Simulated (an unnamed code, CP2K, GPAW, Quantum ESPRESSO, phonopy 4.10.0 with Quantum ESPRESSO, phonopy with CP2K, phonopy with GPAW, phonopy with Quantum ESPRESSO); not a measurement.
# Si3Rh (Pm-3m): zone-centre modes from displaced atoms

Aim: the zone-centre modes of Si3Rh (Pm-3m) from the forces on displaced atoms, in more than one program.

Calculated with Quantum ESPRESSO 7.5; DFT LDA, plane waves, GBRV ultrasoft pseudopotentials (first level).

The structure was built from a prototype and need not be the compound's stable phase.

## (1) The starting structure

Symmetry: Pm-3m, No. 221, cubic system. The conventional cell has a = 3.838 Å, b = 3.838 Å, c = 3.838 Å, α = 90.00°, β = 90.00°, γ = 90.00°. Nearest to Rh lie 12 Si at 2.71 Å. Si has 4 Rh at 2.71 Å and 8 Si at 2.71 Å nearest. Farther neighbours are not listed.

## (2) A probe with smearing

A cheap run with smearing and empty bands tells whether the crystal has a gap, which sets the smearing width and the k meshes later on.

This step: DFT PBEsol, scalar-relativistic, plane waves, PAW; PAW set soft_1 (unnamed code).

Input file input.yaml:

```yaml
crystal:
  lattice:
    - [3.83821097, 0.0, 0.0]
    - [0.0, 3.83821097, 0.0]
    - [0.0, 0.0, 3.83821097]
  atoms:
    - { symbol: Rh, position: [0.0, 0.0, 0.0] }
    - { symbol: Si, position: [0.0, 0.5, 0.5] }
    - { symbol: Si, position: [0.5, 0.0, 0.5] }
    - { symbol: Si, position: [0.5, 0.5, 0.0] }
kpoints:
  mp_grid: { grid: [6, 6, 6] }
hamiltonian:
  xc: pbesol
  pseudopotentials: { kind: paw, paw: { folder: soft_1 }, xc_functional: pbe }
scf:
  occupations: { method: gaussian, width: 0.1 }
output:
  forces: true
  stress: true
  eigenvalues: true
```

The run is started by

```sh
$ dft run input.yaml --threads 4 --pin off --max-ram 9216MiB --backend cpu --events-out ev --progress --plain --runs-dir out
```

Numbers of over 12 decimals in the logs are rounded to 6 here.

What it wrote:

```text
Engine: dft, aarch64-unknown-linux-gnu
Pseudopotentials: kind: paw
Pseudopotential: Rh, paw, valence charge 17, recommended cutoff 420 eV (normal), soft_1/Rh.paw
Pseudopotential: Si, paw, valence charge 4, recommended cutoff 420 eV (normal), soft_1/Si.paw
Functional definition: PBEsol
  exchange = pbesol_x
  correlation = pbesol_c
Crystal: 4 atoms, lattice volume = 56.544 Å³
Basis set: ecut = 420 eV, 1141 PW (Γ), exchange–correlation on 54×54×54 points (8 copies of the dense FFT grid, shifted against one another)
Bands: 19, of which v1, the nominal top of the filled ones, is band 15 counted from 1 (14 counted from 0)
Symmetry: 48 space group operations
Space group: Pm-3m (ITA 221), of the structure as read, at distance tolerance 3.8e-5 Å
k-points: 20 of 216
Non-local potential: Rh, projectors of the file, l = 0: 3, l = 1: 2, l = 2: 2, l = 3: 1
Non-local potential: Si, projectors of the file, l = 0: 2, l = 1: 2, l = 2: 1
[...]
E_closure    = 0.000000  (closes the sum)
  Σ components = -8202.912113   (vs F -8202.912113, Δ=0.00e0)
--- Forces (eV/Å), atoms counted from 1 ---
  atom   1  Rh    -0.00000000     0.00000000    -0.00000000
  atom   2  Si     0.00000000     0.00000000     0.00000000
  atom   3  Si    -0.00000000    -0.00000000     0.00000000
  atom   4  Si    -0.00000000     0.00000000    -0.00000000
  max |Σ_I F_I| component: 7.23e-31 eV/Å
--- Stress (GPa, compression-positive) ---
       -4.504158       0.000000       0.000000
       -0.000000      -4.504158       0.000000
       -0.000000       0.000000      -4.504158
  P = ⅓ Tr σ = -4.5042 GPa (-45.042 kbar)
--- Band table (eV; the first three rows and the last of 20) ---
  k-point 0: bands = [... 11 lower, 10.8898, 10.8898, 13.4289, 14.1241, 14.1241, 16.9064, 16.9064, 16.9064]
  k-point 1: bands = [... 11 lower, 11.2232, 11.2232, 13.3056, 13.8328, 15.2829, 16.6255, 16.6255, 17.1757]
  k-point 2: bands = [... 11 lower, 11.8762, 11.9992, 11.9992, 13.7965, 15.2167, 15.2167, 16.8271, 17.4423]
  k-point 19: bands = [... 11 lower, 11.7412, 11.7412, 12.6705, 13.3186, 13.3186, 13.3186, 22.3695, 22.3695]
[key lines of the parts left out:]
SCF converged after 8 iterations
Free energy (F): -8202.912113 eV
Fermi energy:    13.701422 eV
```

It took 0.5 s on 4 threads of Arm Neoverse V2, shared host; peak memory 0.27 GiB; 1.5 s of CPU time.

Numbers from this step:

| Item | Value |
| --- | --- |
| pressure | -4.504 GPa |
| volume per atom | 14.14 Å³ |
| gap on the k-mesh | 0 eV |

No gap opens on this mesh, so smearing is kept; the start stands at -4.5 GPa.

## (3) The level's own cell, Quantum ESPRESSO LDA

A level has its own equilibrium cell, which is sought here; levels that aren't relaxed below take the first one's cell. Plane waves with GBRV ultrasoft potentials: the basis doesn't move with the atoms and converges with the cutoff.

This step: DFT LDA, plane waves, GBRV ultrasoft pseudopotentials (Quantum ESPRESSO 7.5).

Input file relax.py:

```python
import os
import numpy as np
from ase.io import read, write
from ase.calculators.espresso import Espresso, EspressoProfile
from ase.constraints import FixSymmetry
from ase.optimize import BFGS
from ase.filters import FrechetCellFilter

def calculator(label):
    return Espresso(profile=EspressoProfile(command='mpirun -n 4 pw.x -nk 4', pseudo_dir=os.path.abspath('pseudo')), directory=label,
                    pseudopotentials={'Rh': 'Rh.upf', 'Si': 'Si.upf'}, kpts=(12, 12, 12),
                    input_data=dict(ecutwfc=54.0, ecutrho=324.0, occupations='smearing', smearing='fd', degauss=0.00735, conv_thr=1e-10,
                                    mixing_beta=0.7, electron_maxstep=200, tprnfor=True, tstress=True, disk_io='none'))

atoms = read('POSCAR')
atoms.set_constraint(FixSymmetry(atoms, symprec=1e-3))
atoms.calc = calculator('relax')
opt = BFGS(FrechetCellFilter(atoms), trajectory='relax.traj')
if not opt.run(fmax=0.002, steps=80):
    raise RuntimeError('relaxation not converged')
print('cell', atoms.cell.cellpar().round(4), 'volume per atom', round(atoms.get_volume() / len(atoms), 4))
```

Input file POSCAR:

```
Rh Si
 1.0000000000000000
     3.8382109700000000    0.0000000000000000    0.0000000000000000
     0.0000000000000000    3.8382109700000000    0.0000000000000000
     0.0000000000000000    0.0000000000000000    3.8382109700000000
 Rh  Si 
   1   3
Direct
  0.0000000000000000  0.0000000000000000  0.0000000000000000
  0.0000000000000000  0.5000000000000000  0.5000000000000000
  0.5000000000000000  0.0000000000000000  0.5000000000000000
  0.5000000000000000  0.5000000000000000  0.0000000000000000
```

The run is started by

```sh
$ python relax.py
```

What it wrote:

```text
[clock times left out]
Step          Energy          fmax
BFGS:    0    -2723.914306        0.605539
BFGS:    1    -2723.929010        0.532673
BFGS:    2    -2723.976460        0.036242
BFGS:    3    -2723.976717        0.001764
cell [ 3.7736  3.7736  3.7736 90.     90.     90.    ] volume per atom 13.4345
```

Relaxation path:

```tsv
step	energy less that of the first step (eV)	volume (Å³)
1	0.0000	56.54
2	-0.0147	56.18
3	-0.0622	53.58
4	-0.0624	53.74
```

```tsv
conventional cell, symmetrised	before	after	change
a (Å)	3.838	3.774	-1.7 %
b (Å)	3.838	3.774	-1.7 %
c (Å)	3.838	3.774	-1.7 %
volume (Å³/atom)	14.14	13.43	-5.0 %
```

The relaxed structure:

```cif
data_structure
_symmetry_space_group_name_H-M 'P 1'
_symmetry_Int_Tables_number 1
_cell_length_a 3.7736
_cell_length_b 3.7736
_cell_length_c 3.7736
_cell_angle_alpha 90.000
_cell_angle_beta 90.000
_cell_angle_gamma 90.000
_cell_volume 53.74
loop_
_atom_site_label
_atom_site_type_symbol
_atom_site_fract_x
_atom_site_fract_y
_atom_site_fract_z
_atom_site_occupancy
Rh1 Rh 0.00000 0.00000 0.00000 1
Si2 Si 0.00000 0.50000 0.50000 1
Si3 Si 0.50000 0.00000 0.50000 1
Si4 Si 0.50000 0.50000 0.00000 1
```

Worked out from the results:

```
volume per atom : 13.43 Å³
```

The cutoff is raised for this step, since the stress converges more slowly than the forces and a low one would shrink the cell.

## (4) Forces on displaced atoms, Quantum ESPRESSO LDA (own cell)

At the zone centre all cells move alike, so single atoms of the unit cell are moved, by 0.02 Å along the few directions that symmetry leaves unlike.

Input file forces.py:

```python
import os
import numpy as np
from ase.io import read, write
from ase.calculators.espresso import Espresso, EspressoProfile
from glob import glob

def calculator(label):
    return Espresso(profile=EspressoProfile(command='mpirun -n 4 pw.x -nk 4', pseudo_dir=os.path.abspath('pseudo')), directory=label,
                    pseudopotentials={'Rh': 'Rh.upf', 'Si': 'Si.upf'}, kpts=(12, 12, 12),
                    input_data=dict(ecutwfc=40.0, ecutrho=240.0, occupations='smearing', smearing='fd', degauss=0.00735, conv_thr=1e-10,
                                    mixing_beta=0.7, electron_maxstep=200, tprnfor=True, tstress=False, disk_io='none'))

forces = []
for name in sorted(glob('POSCAR-*')):
    atoms = read(name, format='vasp')
    atoms.calc = calculator(name.replace('POSCAR', 'disp'))
    forces.append(atoms.get_forces())
    print(name, 'energy', round(atoms.get_potential_energy(), 6), 'eV  largest force', round(float(abs(forces[-1]).max()), 5), 'eV/A', flush=True)
np.save('forces.npy', np.array(forces))
```

Input file POSCAR:

```
Rh Si
 1.0000000000000000
     3.7736448999999994    0.0000000000000000    0.0000000000000000
     0.0000000000000000    3.7736448999999994    0.0000000000000000
     0.0000000000000000    0.0000000000000000    3.7736448999999994
 Rh  Si 
   1   3
Direct
  0.0000000000000000  0.0000000000000000  0.0000000000000000
  0.0000000000000000  0.5000000000000000  0.5000000000000000
  0.5000000000000000  0.0000000000000000  0.5000000000000000
  0.5000000000000000  0.5000000000000000  0.0000000000000000
```

Input file displace.py:

```python
import phonopy
from phonopy.interface.calculator import read_crystal_structure, write_supercells_with_displacements

cell, info = read_crystal_structure('POSCAR', interface_mode='vasp')
ph = phonopy.Phonopy(cell, supercell_matrix=[1, 1, 1], primitive_matrix='P')
ph.generate_displacements(distance=0.02)
write_supercells_with_displacements('vasp', ph.supercell, ph.supercells_with_displacements)
ph.save('phonopy_disp.yaml')
print(len(ph.supercells_with_displacements), 'displaced supercells of', len(ph.supercell), 'atoms')
```

The run is started by

```sh
$ python displace.py
$ python forces.py
```

What it wrote:

```text
POSCAR-001 energy -2723.964745 eV  largest force 0.07782 eV/A
POSCAR-002 energy -2723.963876 eV  largest force 0.05503 eV/A
```

The largest force components lie between 0.055 and 0.078 eV/Å. The forces are taken at 40 Ry, well under the cutoff of the relaxation, so they carry a larger basis error.

## (5) From forces to phonons, Quantum ESPRESSO LDA (own cell)

Forces over shifts give the constants, symmetry fills in the rest, and the drift of the forces is removed so that the acoustic modes vanish at Γ.

Input file phonons.py:

```python
import numpy as np
import phonopy

ph = phonopy.load('phonopy_disp.yaml', produce_fc=False, is_nac=False)
f = np.load('forces.npy')
ph.forces = f - f.mean(axis=1, keepdims=True)
ph.produce_force_constants()
ph.symmetrize_force_constants()
ph.run_qpoints([[0, 0, 0]])
print('THz', np.round(ph.qpoints.frequencies[0], 3))
ph.set_irreps([0, 0, 0], degeneracy_tolerance=0.05)
ph.show_irreps()
```

The run is started by

```sh
$ python phonons.py
```

What it wrote:

```text
THz [-4.497 -4.497 -4.497 -0.    -0.     0.     2.269  2.269  2.269  8.244
  8.244  8.244]

-------------------------------
  Irreducible representations
-------------------------------
q-point: [0. 0. 0.]
Point group: m-3m
Point group at q-point: m-3m

Original rotation matrices:

     1         2         3         4         5         6
 --------  --------  --------  --------  --------  --------
  1  0  0  -1  0  0   0 -1  0   0  1  0  -1  0  0   1  0  0
  0  1  0   0 -1  0   1  0  0  -1  0  0   0 -1  0   0  1  0
  0  0  1   0  0 -1   0  0  1   0  0 -1   0  0  1   0  0 -1

     7         8         9        10        11        12
 --------  --------  --------  --------  --------  --------
  0  1  0   0 -1  0   1  0  0  -1  0  0   0 -1  0   0  1  0
 -1  0  0   1  0  0   0 -1  0   0  1  0  -1  0  0   1  0  0
  0  0  1   0  0 -1   0  0 -1   0  0  1   0  0 -1   0  0  1

    13        14        15        16        17        18
 --------  --------  --------  --------  --------  --------
 -1  0  0   1  0  0   0  1  0   0 -1  0   0  0  1   0  0 -1
  0  1  0   0 -1  0   1  0  0  -1  0  0   1  0  0  -1  0  0
  0  0 -1   0  0  1   0  0 -1   0  0  1   0  1  0   0 -1  0

    19        20        21        22        23        24
 --------  --------  --------  --------  --------  --------
  0  0  1   0  0 -1   0  0  1   0  0 -1   0  0  1   0  0 -1
  0 -1  0   0  1  0  -1  0  0   1  0  0   0  1  0   0 -1  0
  1  0  0  -1  0  0   0 -1  0   0  1  0  -1  0  0   1  0  0

    25        26        27        28        29        30
 --------  --------  --------  --------  --------  --------
  0  0 -1   0  0  1   0  0 -1   0  0  1   0  0 -1   0  0  1
  1  0  0  -1  0  0   0 -1  0   0  1  0  -1  0  0   1  0  0
  0 -1  0   0  1  0  -1  0  0   1  0  0   0  1  0   0 -1  0

    31        32        33        34        35        36
 --------  --------  --------  --------  --------  --------
  0  0 -1   0  0  1   0  1  0   0 -1  0   1  0  0  -1  0  0
[...]
37        38        39        40        41        42
 --------  --------  --------  --------  --------  --------
[...]
43        44        45        46        47        48
 --------  --------  --------  --------  --------  --------
[...]
Transformation matrix:

 1.000  0.000  0.000
 0.000  1.000  0.000
 0.000  0.000  1.000

Rotation matrices after transformation matrix:

     E         i        C4        S4       C4^2       sgh
 --------  --------  --------  --------  --------  --------
[...]
C4        S4       C4^2       sgh       C2        sgd
 --------  --------  --------  --------  --------  --------
[...]
C4^2       sgh       C2        sgd       C3        S6
 --------  --------  --------  --------  --------  --------
[...]
C2        sgd       C3        S6        C4        S4
 --------  --------  --------  --------  --------  --------
[...]
C3        S6        C2        sgd       C3        S6
 --------  --------  --------  --------  --------  --------
[...]
C4        S4        C3        S6        C4        S4
 --------  --------  --------  --------  --------  --------
[...]
0  1  0   0 -1  0   0  0  1   0  0 -1   0  0  1   0  0 -1
  1  0  0  -1  0  0   1  0  0  -1  0  0   0 -1  0   0  1  0

    C3        S6        C2        sgd       C3        S6
 --------  --------  --------  --------  --------  --------
  0 -1  0   0  1  0  -1  0  0   1  0  0   0 -1  0   0  1  0
  0  0  1   0  0 -1   0  0  1   0  0 -1   0  0 -1   0  0  1
 -1  0  0   1  0  0   0  1  0   0 -1  0   1  0  0  -1  0  0

    C2        sgd       C3        S6        C4        S4
 --------  --------  --------  --------  --------  --------
 -1  0  0   1  0  0   0  1  0   0 -1  0   1  0  0  -1  0  0
  0  0 -1   0  0  1   0  0 -1   0  0  1   0  0 -1   0  0  1
  0 -1  0   0  1  0  -1  0  0   1  0  0   0  1  0   0 -1  0

Character table:

  1 (  -4.497): T1u
    ( 3,   0.0) ( 3, 180.0) ( 1,   0.0) ( 1, 180.0) ( 1, 180.0) ( 1,   0.0)
    ( 1,   0.0) ( 1, 180.0) ( 1, 180.0) ( 1,   0.0) ( 1, 180.0) ( 1,   0.0)
    ( 1, 180.0) ( 1,   0.0) ( 1, 180.0) ( 1,   0.0) ( 0,   0.0) ( 0,   0.0)
    ( 1, 180.0) ( 1,   0.0) ( 0,   0.0) ( 0,   0.0) ( 1,   0.0) ( 1, 180.0)
    ( 0,   0.0) ( 0,   0.0) ( 1, 180.0) ( 1,   0.0) ( 0,   0.0) ( 0,   0.0)
    ( 1,   0.0) ( 1, 180.0) ( 0,   0.0) ( 0,   0.0) ( 1,   0.0) ( 1, 180.0)
    ( 0,   0.0) ( 0,   0.0) ( 1, 180.0) ( 1,   0.0) ( 0,   0.0) ( 0,   0.0)
    ( 1, 180.0) ( 1,   0.0) ( 0,   0.0) ( 0,   0.0) ( 1,   0.0) ( 1, 180.0)

  4 (   0.000): T1u
    ( 3,   0.0) ( 3, 180.0) ( 1,   0.0) ( 1, 180.0) ( 1, 180.0) ( 1,   0.0)
    ( 1,   0.0) ( 1, 180.0) ( 1, 180.0) ( 1,   0.0) ( 1, 180.0) ( 1,   0.0)
    ( 1, 180.0) ( 1,   0.0) ( 1, 180.0) ( 1,   0.0) ( 0,   0.0) ( 0,   0.0)
    ( 1, 180.0) ( 1,   0.0) ( 0,   0.0) ( 0,   0.0) ( 1,   0.0) ( 1, 180.0)
    ( 0,   0.0) ( 0,   0.0) ( 1, 180.0) ( 1,   0.0) ( 0,   0.0) ( 0,   0.0)
    ( 1,   0.0) ( 1, 180.0) ( 0,   0.0) ( 0,   0.0) ( 1,   0.0) ( 1, 180.0)
    ( 0,   0.0) ( 0,   0.0) ( 1, 180.0) ( 1,   0.0) ( 0,   0.0) ( 0,   0.0)
    ( 1, 180.0) ( 1,   0.0) ( 0,   0.0) ( 0,   0.0) ( 1,   0.0) ( 1, 180.0)

  7 (   2.269): T2u
[...]
10 (   8.244): T1u
    ( 3,   0.0) ( 3, 180.0) ( 1,   0.0) ( 1, 180.0) ( 1, 180.0) ( 1,   0.0)
    ( 1,   0.0) ( 1, 180.0) ( 1, 180.0) ( 1,   0.0) ( 1, 180.0) ( 1,   0.0)
    ( 1, 180.0) ( 1,   0.0) ( 1, 180.0) ( 1,   0.0) ( 0,   0.0) ( 0,   0.0)
    ( 1, 180.0) ( 1,   0.0) ( 0,   0.0) ( 0,   0.0) ( 1,   0.0) ( 1, 180.0)
    ( 0,   0.0) ( 0,   0.0) ( 1, 180.0) ( 1,   0.0) ( 0,   0.0) ( 0,   0.0)
    ( 1,   0.0) ( 1, 180.0) ( 0,   0.0) ( 0,   0.0) ( 1,   0.0) ( 1, 180.0)
    ( 0,   0.0) ( 0,   0.0) ( 1, 180.0) ( 1,   0.0) ( 0,   0.0) ( 0,   0.0)
    ( 1, 180.0) ( 1,   0.0) ( 0,   0.0) ( 0,   0.0) ( 1,   0.0) ( 1, 180.0)
```

Numbers from this step:

```
highest optical zone-centre mode (no LO-TO term) : 275 cm⁻¹
lowest optical zone-centre mode                  : -150.0 cm⁻¹
```

No LO-TO term; unit eigenvectors of the mass-weighted matrix. The modes at Γ (shares of kinetic energy by element, %) (negative means imaginary):

```tsv
mode	frequency (cm⁻¹)	symmetry	Rh %	Si %
1	-150.0	T1u	41	59
2	-150.0	T1u	41	59
3	-150.0	T1u	41	59
4	0.0	T1u	55	45
5	0.0	T1u	55	45
6	0.0	T1u	55	45
7	75.7	T2u	0	100
8	75.7	T2u	0	100
9	75.7	T2u	0	100
10	275.0	T1u	4	96
11	275.0	T1u	4	96
12	275.0	T1u	4	96
```

Displacements in mode 2 (-150.0 cm⁻¹), the largest set to 1:
```
Rh1  0.00 -0.11 -0.50
Si2  0.00  0.09  0.42
Si3  0.00  0.22  0.42
Si4  0.00  0.09  1.00
```

Displacements in mode 11 (275.0 cm⁻¹), the largest set to 1:
```
Rh1  0.00 -0.03  0.17
Si2  0.00  0.17 -0.81
Si3  0.00 -0.20 -0.81
Si4  0.00  0.17  1.00
```

The lowest optical mode at Γ is imaginary, 150i cm⁻¹.

## (6) Relaxing the cell, GPAW LDA

A level has its own equilibrium cell, which is sought here; levels that aren't relaxed below take the first one's cell. Plane waves don't move with the atoms and converge with the cutoff; the PAW setups add fixed atomic parts.

This step: DFT LDA, scalar-relativistic, plane waves, GPAW PAW setups (GPAW 26.7.0).

Input file relax.py:

```python
import os
import numpy as np
from ase.io import read, write
from gpaw import GPAW, PW, FermiDirac
from ase.constraints import FixSymmetry
from ase.optimize import BFGS
from ase.filters import FrechetCellFilter

def calculator(label):
    return GPAW(mode=PW(650), xc='LDA', kpts={'size': (12, 12, 12), 'gamma': True}, occupations=FermiDirac(0.1),
                convergence={'forces': 1e-4, 'density': 1e-7}, maxiter=200, txt=label + '.txt')

atoms = read('POSCAR')
atoms.set_constraint(FixSymmetry(atoms, symprec=1e-3))
atoms.calc = calculator('relax')
opt = BFGS(FrechetCellFilter(atoms), trajectory='relax.traj')
if not opt.run(fmax=0.002, steps=80):
    raise RuntimeError('relaxation not converged')
print('cell', atoms.cell.cellpar().round(4), 'volume per atom', round(atoms.get_volume() / len(atoms), 4))
```

POSCAR is that of step 4.

The run is started by

```sh
$ mpirun -n 4 gpaw python relax.py
```

What it wrote:

```text
[clock times left out]
Step          Energy          fmax
BFGS:    0      -26.142381        0.115314
BFGS:    1      -26.142919        0.099549
BFGS:    2      -26.144526        0.000954
cell [ 3.785  3.785  3.785 90.    90.    90.   ] volume per atom 13.5565
cell [ 3.785  3.785  3.785 90.    90.    90.   ] volume per atom 13.5565
cell [ 3.785  3.785  3.785 90.    90.    90.   ] volume per atom 13.5565
cell [ 3.785  3.785  3.785 90.    90.    90.   ] volume per atom 13.5565
```

The steps of the relaxation:

```tsv
step	energy less that of the first step (eV)	volume (Å³)
1	0.0000	53.74
2	-0.0005	53.80
3	-0.0021	54.23
```

```tsv
conventional cell, symmetrised	before	after	change
a (Å)	3.774	3.785	+0.3 %
b (Å)	3.774	3.785	+0.3 %
c (Å)	3.774	3.785	+0.3 %
volume (Å³/atom)	13.43	13.56	+0.9 %
```

The relaxed structure:

```
CELL_PARAMETERS angstrom
3.78503 0.00000 0.00000
0.00000 3.78503 0.00000
0.00000 0.00000 3.78503
ATOMIC_POSITIONS crystal
Rh 0.00000 0.00000 0.00000
Si 0.00000 0.50000 0.50000
Si 0.50000 0.00000 0.50000
Si 0.50000 0.50000 0.00000
```

Numbers from this step:

```
volume per atom : 13.56 Å³
```

Its volume is 0.9 % above that of the first level. The cutoff is raised for this step, since the stress converges more slowly than the forces and a low one would shrink the cell.

(Part 1 of 3 ends here.)

[Host names and launcher messages were left out of these logs when they were recorded.]

[Logs are printed without paths, hosts, clocks, repeated set-up lines and the standing remarks that a program may print on its own settings, such as how far it seeks lower states.]

[Hosts, paths, dates, database ids (printed as entryN), source tags and the programs' standing remarks are cut or masked in the printed files.]
